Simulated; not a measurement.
# Simulated STM of Ni(110) with every third atom of each close-packed row removed, part 2 of 5

What would an STM show on Ni(110) with every third atom of each close-packed row removed at several biases?

Plane-wave DFT, PBE-D3(BJ), built-in PAW (the session's first sound run).

So far, work function, upper face (eV): step 2 (relaxing the slab) 4.46.

## (3) Images and spectra

This step: plane-wave DFT, PBE-D3(BJ), built-in PAW; Tersoff-Hamann images.

In the Tersoff-Hamann model the current follows the density of the states between the Fermi level and the bias, at the tip's place. That density is a faint tail, so the mesh is dense, empty bands are added and converged tightly, and narrow windows give the spectrum.

input.yaml reads:

```yaml
crystal:
  lattice:
    - [3.52, 0.0, 0.0]
    - [0.0, 7.4670476093, 0.0]
    - [0.0, 0.0, 21.9780317396]
  atoms:
    - { symbol: Ni, position: [0.0, 1.7e-09, 0.3867498282], spin: 0.7 }
    - { symbol: Ni, position: [0.0, 0.3333333317, 0.3867498282], spin: 0.7 }
    - { symbol: Ni, position: [0.0, 0.6666666667, 0.3867498282], spin: 0.7 }
    - { symbol: Ni, position: [0.5, 0.1666666667, 0.4433749141], spin: 0.7 }
    - { symbol: Ni, position: [0.5, 0.5000000017, 0.4433749141], spin: 0.7 }
    - { symbol: Ni, position: [0.5, 0.8333333317, 0.4433749141], spin: 0.7 }
    - { symbol: Ni, position: [0.0, -0.0016370614, 0.4974990542], spin: 0.7 }
    - { symbol: Ni, position: [0.0, 0.3349703948, 0.4974990542], spin: 0.7 }
    - { symbol: Ni, position: [0.0, 0.6666666667, 0.5005356756], spin: 0.7 }
    - { symbol: Ni, position: [0.5, 0.1666666667, 0.5561528876], spin: 0.7 }
    - { symbol: Ni, position: [0.5, 0.5015453676, 0.5552853696], spin: 0.7 }
    - { symbol: Ni, position: [0.5, 0.8317879657, 0.5552853696], spin: 0.7 }
    - { symbol: Ni, position: [0.0, 0.0024470241, 0.6048822674], spin: 0.7 }
    - { symbol: Ni, position: [0.0, 0.3308863092, 0.6048822674], spin: 0.7 }
magnetization:
  spin_polarized: true
kpoints:
  mp_grid: { grid: [18, 8, 1] }
hamiltonian:
  xc: pbe
  dispersion: d3bj
scf:
  occupations: { method: fermi_dirac, width: 0.05 }
  convergence: { dr2_threshold: 1.0e-09 }
  n_extra_bands: 28
efield:
  axis: 3
  dipole_correction: true
  ramp_position: 0.97
  ramp_width: 0.06
output:
  band_densities:
    - { e_range: [-0.3, 0] }
    - { e_range: [-1.0, 0] }
    - { e_range: [-2.0, 0] }
    - { e_range: [0, 0.3] }
    - { e_range: [0, 1.0] }
    - { e_range: [0, 2.0] }
    - { e_range: [-2.0, -1.8] }
    - { e_range: [-1.8, -1.6] }
    - { e_range: [-1.6, -1.4] }
    - { e_range: [-1.4, -1.2] }
    - { e_range: [-1.2, -1.0] }
    - { e_range: [-1.0, -0.8] }
    - { e_range: [-0.8, -0.6] }
    - { e_range: [-0.6, -0.4] }
    - { e_range: [-0.4, -0.2] }
    - { e_range: [-0.2, 0.0] }
    - { e_range: [0.0, 0.2] }
    - { e_range: [0.2, 0.4] }
    - { e_range: [0.4, 0.6] }
    - { e_range: [0.6, 0.8] }
    - { e_range: [0.8, 1.0] }
    - { e_range: [1.0, 1.2] }
    - { e_range: [1.2, 1.4] }
    - { e_range: [1.4, 1.6] }
    - { e_range: [1.6, 1.8] }
    - { e_range: [1.8, 2.0] }
  band_residual_tolerance: 0.0001
  dos: { projected: true, e_range: [-5, 4] }
  write_potential: true
  write_density: true
  volumetric_format: npy
```

Launch:

```bash
$ dft run input.yaml --threads 4 --pin off --max-ram 12288MiB --backend cpu --events-out ev --progress --plain --runs-dir out
```

Numbers of over 12 decimals in the logs are rounded to 6 here.

The program printed:

```text
Warning: the band count 154 (scf.n_extra_bands) hosts the net moment |M| = 9.8000 μB (N_el = 252) but caps the reachable moment at 2·n_bands − N_el = 56.0000 μB, below the 158 bands that the automatic rule leaves for it — a moment growing past the seed, or the majority channel's smearing tail, pins there with fewer empty majority states than that count leaves; raise or omit scf.n_extra_bands unless the cap is intended
[...]
Crystal: 14 atoms, lattice volume = 577.671 Å³
Basis set: ecut = 420 eV, 11319 PW (Γ)
Bands: 154, of which v1, the nominal top of the filled ones, is band 126 counted from 1 (125 counted from 0)
Symmetry: 4 space group operations
k-points: 50 of 144
[...]
Starting moments: Σ|m| = 9.8 μB on 14 of 14 sites
[...]
SCF iter   1: F=—  HF=-81738.625844 eV  |F-HF|=—  |Δ(HF+E_count)|=         —  Δρ=3.07e-2 (↑2.68e-2 ↓3.07e-2)  dr2=1.54e1  dr2_m=3.52e0  M=12.457 μB ∫|m|=12.974 μB  β_m=1.00  ethr=3.10e-3  p=0.000 e·Å  D=6.05e-7 V/Å  ΔV_dip=-0.00 eV  dr2_dipole=6.65e-5  V_vac-E_F(+/−)=6.95/6.95 eV  ⟨swp⟩=9.5  Hψ=76650  notcnv=0  defer=645
[...]
SCF iter  21: F=-81752.200199 eV  HF=-81752.200199 eV  |F-HF|=2.47e-10  |Δ(HF+E_count)|=  3.20e-10  Δρ=1.69e-7 (↑6.48e-8 ↓1.69e-7)  dr2=1.87e-10  dr2_m=2.28e-11  M=10.059 μB ∫|m|=11.370 μB  ethr=1.00e-12  p=0.002 e·Å  D=7.63e-4 V/Å  ΔV_dip=-0.02 eV  dr2_dipole=2.02e-12  V_vac-E_F(+/−)=4.46/4.48 eV  ⟨swp⟩=17.2  Hψ=65936  notcnv=0
SCF 1 converged in 21 iterations: F = -81752.200199 eV  dr2 = 1.87e-10
[...]
SCF converged after 21 iterations
Magnetization: 10.0594 μB (131.0297 up, 120.9703 down)
Absolute magnetization: 11.3796 μB (∫|ρ↑−ρ↓|, with the PAW one-centre terms)
[...]
Per-site moments (μB) at R_I (Å): [(0.788387, 1.004058), (0.788387, 1.004058), (0.813652, 1.026719), (0.704774, 1.018130), (0.700572, 1.013033), (0.700572, 1.013033), (0.738394, 0.973611), (0.738394, 0.973611), (0.720456, 1.015933), (0.673841, 0.988989), (0.731047, 1.002781), (0.731047, 1.002781), (0.834525, 0.973611), (0.834525, 0.973611)]
Free energy (F): -81752.200199 eV
[...]
Internal energy: -81751.977551 eV  (E = F + TS)
E sigma→0 (E₀):  -81752.088875 eV
Entropy (-TS):   -0.222648 eV (-15.903 meV/atom)
Fermi energy:    1.547450 eV
Dipole field:    D = 0.000762 V/Å  (p = 0.002433 e·Å, saw-weighted, corrected)
Work function:   Φ+ = 4.4630 eV   Φ− = 4.4798 eV
[...]
--- Band table (eV; the first three rows and the last of 100) ---
  k-point 0 ↑: bands = [... 122 lower, 0.8084, 0.8544, 0.8764, 0.8890, 0.9342, 0.9655, 0.9670, 0.9981, ... 24 higher]
  k-point 1 ↑: bands = [... 122 lower, 0.8113, 0.8578, 0.9031, 0.9143, 0.9510, 0.9708, 1.0483, 1.0806, ... 24 higher]
  k-point 2 ↑: bands = [... 122 lower, 0.8356, 0.8760, 0.8839, 0.8935, 0.9308, 0.9451, 1.0875, 1.0928, ... 24 higher]
  k-point 49 ↓: bands = [... 122 lower, 1.7042, 1.7511, 1.7571, 1.7963, 1.8025, 1.8598, 1.8683, 1.9666, ... 24 higher]
--- Band densities, each state counted as filled ---
  window                                       electrons  max residual (eV)  cut levels
  e_range: [-0.3, 0]                 0.847222 + 7.333333             2.4e-6           0
  e_range: [-1, 0]                 16.118056 + 21.506944             2.4e-6           0
  e_range: [-2, 0]                 36.729167 + 39.722222             2.4e-6           0
  e_range: [0, 0.3]                  0.736111 + 6.916667             1.1e-5           0
  e_range: [0, 1]                   2.222222 + 11.062500             4.3e-5           0
  e_range: [0, 2]                   4.500000 + 13.631944             4.6e-5           0
  e_range: [-2, -1.8]                3.541667 + 3.027778             2.3e-6           0
  e_range: [-1.8, -1.6]              3.666667 + 3.361111             2.3e-6           0
  e_range: [-1.6, -1.4]              3.729167 + 4.402778             2.3e-6           0
  e_range: [-1.4, -1.2]              4.840278 + 3.694444             2.1e-6           0
  e_range: [-1.2, -1]                4.833333 + 3.729167             1.9e-6           0
  e_range: [-1, -0.8]                6.347222 + 3.652778             2.3e-6           0
  e_range: [-0.8, -0.6]              6.368056 + 3.659722             2.3e-6           0
  e_range: [-0.6, -0.4]              2.236111 + 4.722222             2.2e-6           0
  e_range: [-0.4, -0.2]              0.604167 + 4.368056             2.2e-6           0
  e_range: [-0.2, 0]                 0.562500 + 5.104167             2.4e-6           0
  e_range: [0, 0.2]                  0.465278 + 4.458333             3.6e-6           0
  e_range: [0.2, 0.4]                0.451389 + 4.180556             1.1e-5           0
  e_range: [0.4, 0.6]                0.576389 + 1.173611             9.5e-6           0
  e_range: [0.6, 0.8]                0.368056 + 0.750000             4.3e-5           0
  e_range: [0.8, 1]                  0.361111 + 0.500000             1.1e-5           0
  e_range: [1, 1.2]                  0.451389 + 0.555556             4.2e-5           0
  e_range: [1.2, 1.4]                0.520833 + 0.458333             4.6e-5           0
  e_range: [1.4, 1.6]                0.319444 + 0.465278             3.7e-5           0
  e_range: [1.6, 1.8]                0.527778 + 0.611111             4.0e-5           0
  e_range: [1.8, 2]                  0.458333 + 0.479167             1.4e-5           0
```

Elapsed: 14 min, on 4 threads of Arm Neoverse V2, shared host; peak memory 8.4 GiB.

This step gave:

```
energy at zero smearing   : -81752.0889 eV
work function, upper face : 4.463 eV
dipole along the normal   : 0.002433 e·Å
decay constant at -0.3 V  : 1.155 Å⁻¹
decay constant at -1 V    : 1.173 Å⁻¹
decay constant at -2 V    : 1.203 Å⁻¹
decay constant at +0.3 V  : 1.102 Å⁻¹
decay constant at +1 V    : 1.091 Å⁻¹
decay constant at +2 V    : 0.9163 Å⁻¹
```

Tip height over the top atom over a1 and a2. Constant current at the density 8.786e-06 e/Å^3, sample bias +1 V, tip polarisation 0.4 along the up spin.

Ten even steps from '0' (4.22 Å) to '9' (4.65 Å):
```
888888877777777777888888
777777777666666677777777
666666665555555556666666
555544444444444444444555
333333333333333333333333
222221111111111111112222
000000000000000000000000
000000000000000000000000
000000000000000000000000
111111111000000011111111
222222222222222222222222
444443333333333333334444
555555555544444555555555
666666666666666666666666
777777777777777777777777
888888888877777888888888
999998888888888888889999
999999998888888889999999
999999999998889999999999
999999999999999999999999
999999999999999999999999
999999999999999999999999
999999999988888999999999
999999998888888889999999
999988888888888888888999
```
Columns: a1 from 0 to 0.958; rows upwards: a2 from 0 to 0.96.

Tip height over the top atom over a1 and a2. Constant current at the density 6.037e-05 e/Å^3, sample bias +2 V, tip polarisation 0.4 along the up spin.

Ten even steps from '0' (4.13 Å) to '9' (4.71 Å):
```
777777777777777777777777
666666666666666666666666
555555555555555555555555
444444444444444444444444
333333222222222222233333
111111111111111111111111
000000000000000000000000
000000000000000000000000
000000000000000000000000
111111000000000000011111
222222221111111112222222
333333333333333333333333
444444444444444444444444
666666555555555555566666
777777766666666666777777
888887777777777777778888
888888888888888888888888
999999998888888889999999
999999999999999999999999
999999999999999999999999
999999999999999999999999
999999999999999999999999
999999999999999999999999
999999888888888888899999
888888888888888888888888
```
Columns: a1 from 0 to 0.958; rows upwards: a2 from 0 to 0.96.

Tip height over the top atom over a1 and a2. Constant current at the density 2.883e-04 e/Å^3, sample bias -2 V.

Ten even steps from '0' (2.53 Å) to '9' (3.24 Å):
```
888887777766666777778888
777777766666666666777777
666666655555555555666666
555555444444444444455555
443333333322222333333334
222222211111111111222222
000000000000000000000000
000000000000000000000000
000000000000000000000000
111111111000000011111111
222222222222222222222222
444444333333333333344444
555555554444444445555555
777666665555555556666677
887777776666666667777778
888888777776667777788888
999988887777777778888999
999999888877777888899999
999999888877777888899999
999999988887778888999999
999999988887778888999999
999999988887778888999999
999999888877777888899999
999998888777777788889999
999888887777777778888899
```
Columns: a1 from 0 to 0.958; rows upwards: a2 from 0 to 0.96.

Tip height over the top atom over a1 and a2. Constant current at the density 8.711e-06 e/Å^3, sample bias -2 V, tip polarisation 0.4 along the up spin.

Values in Å, 12 rows by 16 columns, each cell a mean:
```
4.55 4.55 4.54 4.54 4.53 4.52 4.51 4.51 4.51 4.51 4.52 4.52 4.53 4.54 4.55 4.55
4.43 4.43 4.42 4.42 4.41 4.40 4.40 4.39 4.39 4.39 4.40 4.40 4.41 4.42 4.43 4.43
4.29 4.29 4.28 4.28 4.27 4.27 4.26 4.26 4.26 4.26 4.26 4.27 4.27 4.28 4.28 4.29
4.19 4.19 4.19 4.19 4.18 4.18 4.17 4.17 4.17 4.17 4.18 4.18 4.18 4.19 4.19 4.19
4.23 4.23 4.22 4.22 4.21 4.21 4.21 4.20 4.20 4.20 4.21 4.21 4.22 4.22 4.23 4.23
4.36 4.35 4.35 4.35 4.34 4.33 4.33 4.32 4.32 4.32 4.33 4.33 4.34 4.35 4.35 4.36
4.49 4.49 4.49 4.48 4.47 4.46 4.46 4.45 4.45 4.45 4.46 4.47 4.47 4.48 4.49 4.49
4.59 4.59 4.59 4.58 4.57 4.57 4.56 4.55 4.55 4.55 4.56 4.57 4.58 4.58 4.59 4.59
4.66 4.66 4.65 4.64 4.63 4.63 4.62 4.61 4.61 4.61 4.62 4.63 4.64 4.65 4.65 4.66
4.69 4.68 4.68 4.67 4.66 4.65 4.64 4.64 4.64 4.64 4.65 4.65 4.66 4.67 4.68 4.68
4.68 4.68 4.67 4.66 4.65 4.64 4.64 4.63 4.63 4.63 4.64 4.65 4.66 4.66 4.67 4.68
4.63 4.63 4.63 4.62 4.61 4.60 4.59 4.59 4.59 4.59 4.60 4.60 4.61 4.62 4.63 4.63
```
Columns: a1 from 0 to 0.958; rows upwards: a2 from 0 to 0.96.

Density over a1 and a2. Constant height 4.5 Å over the top atom, sample bias +2 V, tip polarisation 0.4 along the up spin.

Values in units of 1e-5 e/Å³, 12 rows by 16 columns, each cell a mean:
```
6.6 6.6 6.6 6.5 6.5 6.4 6.3 6.3 6.3 6.3 6.3 6.4 6.5 6.5 6.6 6.6
5.2 5.2 5.1 5.1 5.1 5.0 5.0 5.0 5.0 5.0 5.0 5.0 5.1 5.1 5.2 5.2
4.0 4.0 4.0 3.9 3.9 3.9 3.9 3.9 3.9 3.9 3.9 3.9 3.9 3.9 4.0 4.0
3.4 3.4 3.4 3.4 3.4 3.4 3.3 3.3 3.3 3.3 3.3 3.4 3.4 3.4 3.4 3.4
3.6 3.6 3.6 3.6 3.6 3.5 3.5 3.5 3.5 3.5 3.5 3.5 3.6 3.6 3.6 3.6
4.5 4.5 4.5 4.5 4.4 4.4 4.4 4.4 4.3 4.4 4.4 4.4 4.4 4.5 4.5 4.5
5.9 5.9 5.8 5.8 5.7 5.7 5.6 5.6 5.6 5.6 5.7 5.7 5.8 5.8 5.9 5.9
7.3 7.3 7.2 7.2 7.1 7.0 6.9 6.9 6.9 6.9 7.0 7.0 7.1 7.2 7.3 7.3
8.4 8.3 8.3 8.2 8.1 8.0 7.9 7.8 7.8 7.9 7.9 8.0 8.1 8.2 8.3 8.4
8.9 8.8 8.8 8.7 8.5 8.4 8.3 8.3 8.3 8.3 8.4 8.5 8.6 8.7 8.8 8.8
8.7 8.7 8.6 8.5 8.4 8.3 8.2 8.1 8.1 8.2 8.2 8.3 8.4 8.5 8.6 8.7
7.9 7.9 7.9 7.8 7.7 7.6 7.5 7.5 7.4 7.5 7.5 7.6 7.7 7.8 7.9 7.9
```
Columns: a1 from 0 to 0.958; rows upwards: a2 from 0 to 0.96.

Local density of states 4 A over the top atom against energy, zero at the Fermi level; values in e/(Å³ eV):

| energy (eV) | mean over the cell | over Ni (atom 13) |
| --- | --- | --- |
| -1.90 | 2.0e-6 | 2.3e-6 |
| -1.70 | 4.5e-6 | 5.8e-6 |
| -1.50 | 5.6e-6 | 7.5e-6 |
| -1.30 | 8.5e-6 | 1.1e-5 |
| -1.10 | 9.2e-6 | 1.2e-5 |
| -0.90 | 1.1e-5 | 1.5e-5 |
| -0.70 | 1.1e-5 | 1.5e-5 |
| -0.50 | 2.5e-5 | 3.3e-5 |
| -0.30 | 3.6e-5 | 5.0e-5 |
| -0.10 | 2.0e-5 | 2.9e-5 |
| 0.10 | 1.7e-5 | 2.2e-5 |
| 0.30 | 5.1e-5 | 7.2e-5 |
| 0.50 | 4.4e-5 | 6.1e-5 |
| 0.70 | 2.8e-5 | 3.8e-5 |
| 0.90 | 2.1e-5 | 2.7e-5 |
| 1.10 | 2.4e-5 | 3.4e-5 |
| 1.30 | 3.1e-5 | 4.5e-5 |
| 1.50 | 5.7e-5 | 7.7e-5 |
| 1.70 | 1.7e-4 | 2.2e-4 |
| 1.90 | 2.6e-4 | 3.4e-4 |

The spin polarisation of the vacuum states at 4 A by energy, zero at the Fermi level:

| energy (eV) | mean over the cell | over Ni (atom 13) |
| --- | --- | --- |
| -1.90 | 0.283 | 0.326 |
| -1.70 | 0.429 | 0.432 |
| -1.50 | 0.532 | 0.627 |
| -1.30 | 0.326 | 0.428 |
| -1.10 | 0.250 | 0.371 |
| -0.90 | 0.138 | 0.223 |
| -0.70 | -0.119 | 0.0322 |
| -0.50 | 0.235 | 0.260 |
| -0.30 | 0.337 | 0.364 |
| -0.10 | 0.184 | 0.199 |
| 0.10 | 0.341 | 0.332 |
| 0.30 | -0.673 | -0.684 |
| 0.50 | -0.497 | -0.560 |
| 0.70 | -0.320 | -0.302 |
| 0.90 | -0.437 | -0.478 |
| 1.10 | 0.323 | 0.390 |
| 1.30 | 0.0178 | 0.0275 |
| 1.50 | 0.492 | 0.478 |
| 1.70 | 0.570 | 0.532 |
| 1.90 | 0.128 | 0.164 |

States from 0 to 2 eV. Planar mean of the window's density against height over the top atom:

| height over the top atom (Å) | planar mean of the window's density (e/Å³) |
| --- | --- |
| 1.50 | 0.0116 |
| 1.75 | 0.00775 |
| 2.00 | 0.00508 |
| 2.25 | 0.00330 |
| 2.50 | 0.00213 |
| 2.75 | 0.00137 |
| 3.00 | 8.7e-4 |
| 3.25 | 5.6e-4 |
| 3.50 | 3.5e-4 |
| 3.75 | 2.2e-4 |
| 4.00 | 1.4e-4 |
| 4.25 | 9.0e-5 |
| 4.50 | 5.7e-5 |
| 4.75 | 3.6e-5 |
| 5.00 | 2.2e-5 |
| 5.25 | 1.4e-5 |
| 5.50 | 8.9e-6 |
| 5.75 | 5.6e-6 |
| 6.00 | 3.5e-6 |
| 6.25 | 2.2e-6 |
| 6.50 | 1.4e-6 |
| 6.75 | 8.6e-7 |
| 7.00 | 5.3e-7 |

Projected DOS per atom over height of the atomic layer and energy from the Fermi level. Layers: Ni3 Ni3 Ni3 Ni3 Ni2 from below.

Values in states/eV, 22 rows by 5 columns, each cell a mean:
```
0.12 0.12 0.11 0.14 0.16
0.15 0.16 0.13 0.16 0.18
0.18 0.17 0.16 0.17 0.22
0.24 0.20 0.18 0.21 0.21
0.25 0.25 0.20 0.23 0.24
0.23 0.24 0.21 0.23 0.25
0.28 0.28 0.25 0.27 0.26
0.31 0.28 0.29 0.28 0.31
0.78 0.62 0.79 0.66 0.92
2.13 1.79 1.59 1.81 2.04
2.34 1.58 1.44 1.97 2.42
4.07 3.23 3.00 3.34 3.70
3.70 2.43 2.47 3.06 3.83
3.38 2.39 2.56 2.58 2.65
2.53 2.37 2.07 2.49 2.65
2.25 2.46 2.14 2.32 2.27
1.72 2.17 1.76 1.91 2.09
1.04 1.91 1.87 1.63 1.35
0.77 1.51 1.86 1.30 0.93
0.50 1.14 1.74 1.00 0.51
0.33 0.72 0.95 0.57 0.26
0.21 0.38 0.42 0.38 0.19
```
Columns: height of the atomic layer (Å) from 8.5 to 13.3 (not evenly spaced); rows upwards: energy from the Fermi level (eV) from -4.97 to 3.92.

Spin density in the cb plane at fractional x = 0.000, with atoms of Ni within 0.2 Å of it.

Values in e/Å³, 11 rows by 16 columns, each cell a mean:
```
0.0 0.0 0.0 0.0 0.0 0.0 0.5 0.0 0.4 0.1 0.1 0.5 0.0 0.0 0.0 0.0
0.0 0.0 0.0 0.0 0.0 0.0 0.0 0.0 0.0 0.0 0.0 0.0 0.0 0.0 0.0 0.0
0.0 0.0 0.0 0.0 0.0 0.0 0.1 0.0 0.1 0.0 0.0 0.0 0.0 0.0 0.0 0.0
0.0 0.0 0.0 0.0 0.0 0.1 1.3 0.0 0.9 0.5 0.0 0.0 0.0 0.0 0.0 0.0
0.0 0.0 0.0 0.0 0.0 0.0 0.2 0.0 0.1 0.1 0.0 0.0 0.0 0.0 0.0 0.0
0.0 0.0 0.0 0.0 0.0 0.0 0.0 0.0 0.0 0.0 0.0 0.0 0.0 0.0 0.0 0.0
0.0 0.0 0.0 0.0 0.0 0.0 0.5 0.0 0.4 0.1 0.1 0.4 0.0 0.0 0.0 0.0
0.0 0.0 0.0 0.0 0.0 0.1 1.1 0.0 0.8 0.3 0.2 1.1 0.0 0.0 0.0 0.0
0.0 0.0 0.0 0.0 0.0 0.0 0.0 0.0 0.0 0.0 0.0 0.0 0.0 0.0 0.0 0.0
0.0 0.0 0.0 0.0 0.0 0.0 0.0 0.0 0.0 0.0 0.0 0.0 0.0 0.0 0.0 0.0
0.0 0.0 0.0 0.0 0.0 0.1 1.0 0.0 0.8 0.3 0.2 1.0 0.0 0.0 0.0 0.0
```
Columns run along c (16.0 Å, from fractional 0.10 to 0.83 of the cell), rows up along b (7.5 Å). Atoms in or near the plane, at fractional coordinates: Ni at (0.39, 0.00), Ni at (0.39, 0.33), Ni at (0.39, 0.67), Ni at (0.50, 0.00), Ni at (0.50, 0.33), Ni at (0.50, 0.67), Ni at (0.60, 0.00), Ni at (0.60, 0.33).

Band density in the cb plane at fractional x = 0.000, with atoms of Ni within 0.2 Å of it.

Ten steps, logarithmic in the rise over the least value, from '0' (0.0 Å⁻³) to '9' (1.9 Å⁻³), each cell a mean:
```
00000000000000126873002675101577410000000000
00000000000000012331001332000134210000000000
00000000000000000110000000000011100000000000
00000000000000000000000000000000000000000000
00000000000000012321001232100000000000000000
00000000000000126763002575200000000000000000
00000000000000137984002787300000000000000000
00000000000000125663002565200000000000000000
00000000000000012221000121000000000000000000
00000000000000000000000000000000000000000000
00000000000000001110000010000012100000000000
00000000000000013442001343100244210000000000
00000000000000136973002675101588410000000000
00000000000000137983002685101698410000000000
00000000000000024542001443101454210000000000
00000000000000001110000111000111000000000000
00000000000000000000000000000000000000000000
00000000000000011211000111000121100000000000
00000000000000124652001453101465310000000000
00000000000000137984102785102698410000000000
```
Columns run along c (16.0 Å, from fractional 0.10 to 0.83 of the cell), rows up along b (7.5 Å). Atoms in or near the plane, at fractional coordinates: Ni at (0.39, 0.00), Ni at (0.39, 0.33), Ni at (0.39, 0.67), Ni at (0.50, 0.00), Ni at (0.50, 0.33), Ni at (0.50, 0.67), Ni at (0.60, 0.00), Ni at (0.60, 0.33).

Band density in the cb plane at fractional x = 0.000, with atoms of Ni within 0.2 Å of it.

Ten steps, logarithmic in the rise over the least value, from '0' (0.00 × 1e0 Å⁻³) to '9' (8.34 × 1e0 Å⁻³), each cell a mean:
```
00000000000000136873103685201587410000000000
00000000000000013331001332100234210000000000
00000000000000001110000010000011100000000000
00000000000000001100000000000000000000000000
00000000000000013331001232100000000000000000
00000000000000126863002676200000000000000000
00000000000000137984103797300000000000000000
00000000000000125763002575200000000000000000
00000000000000012221000222100000000000000000
00000000000000000000000000000000000000000000
00000000000000011110000110000011100000000000
00000000000000124442002443101344310000000000
00000000000000137984103786202688410000000000
00000000000000137984103786102698410000000000
00000000000000124552002453101465310000000000
00000000000000011110000111000121100000000000
00000000000000001000000000000000000000000000
00000000000000012221000121000222100000000000
00000000000000125653002554101565310000000000
00000000000000137984103796202699410000000000
```
Columns run along c (16.0 Å, from fractional 0.10 to 0.83 of the cell), rows up along b (7.5 Å). Atoms in or near the plane, at fractional coordinates: Ni at (0.39, 0.00), Ni at (0.39, 0.33), Ni at (0.39, 0.67), Ni at (0.50, 0.00), Ni at (0.50, 0.33), Ni at (0.50, 0.67), Ni at (0.60, 0.00), Ni at (0.60, 0.33).

By hand: a state at energy E under a flat barrier decays with κ = 0.512 √(barrier in eV) Å⁻¹. For the window at +0.3 V the mean barrier is 4.46 − (+0.15) = 4.31 eV, so κ = 1.06 Å⁻¹ for states at the zone centre; the fit gives 1.10 Å⁻¹. It is larger, as for states with momentum along the surface, which decay faster.

Over the biases and setpoints the corrugation runs from 0.40 to 0.92 Å.

(Part 2 of 5 ends here.)

[Logs are printed without paths, hosts, clocks, repeated set-up lines and the standing remarks that a program may print on its own settings, such as how far it seeks lower states.]

[Hosts, paths, dates, database ids (printed as entryN), source tags and the programs' standing remarks are cut or masked in the printed files.]
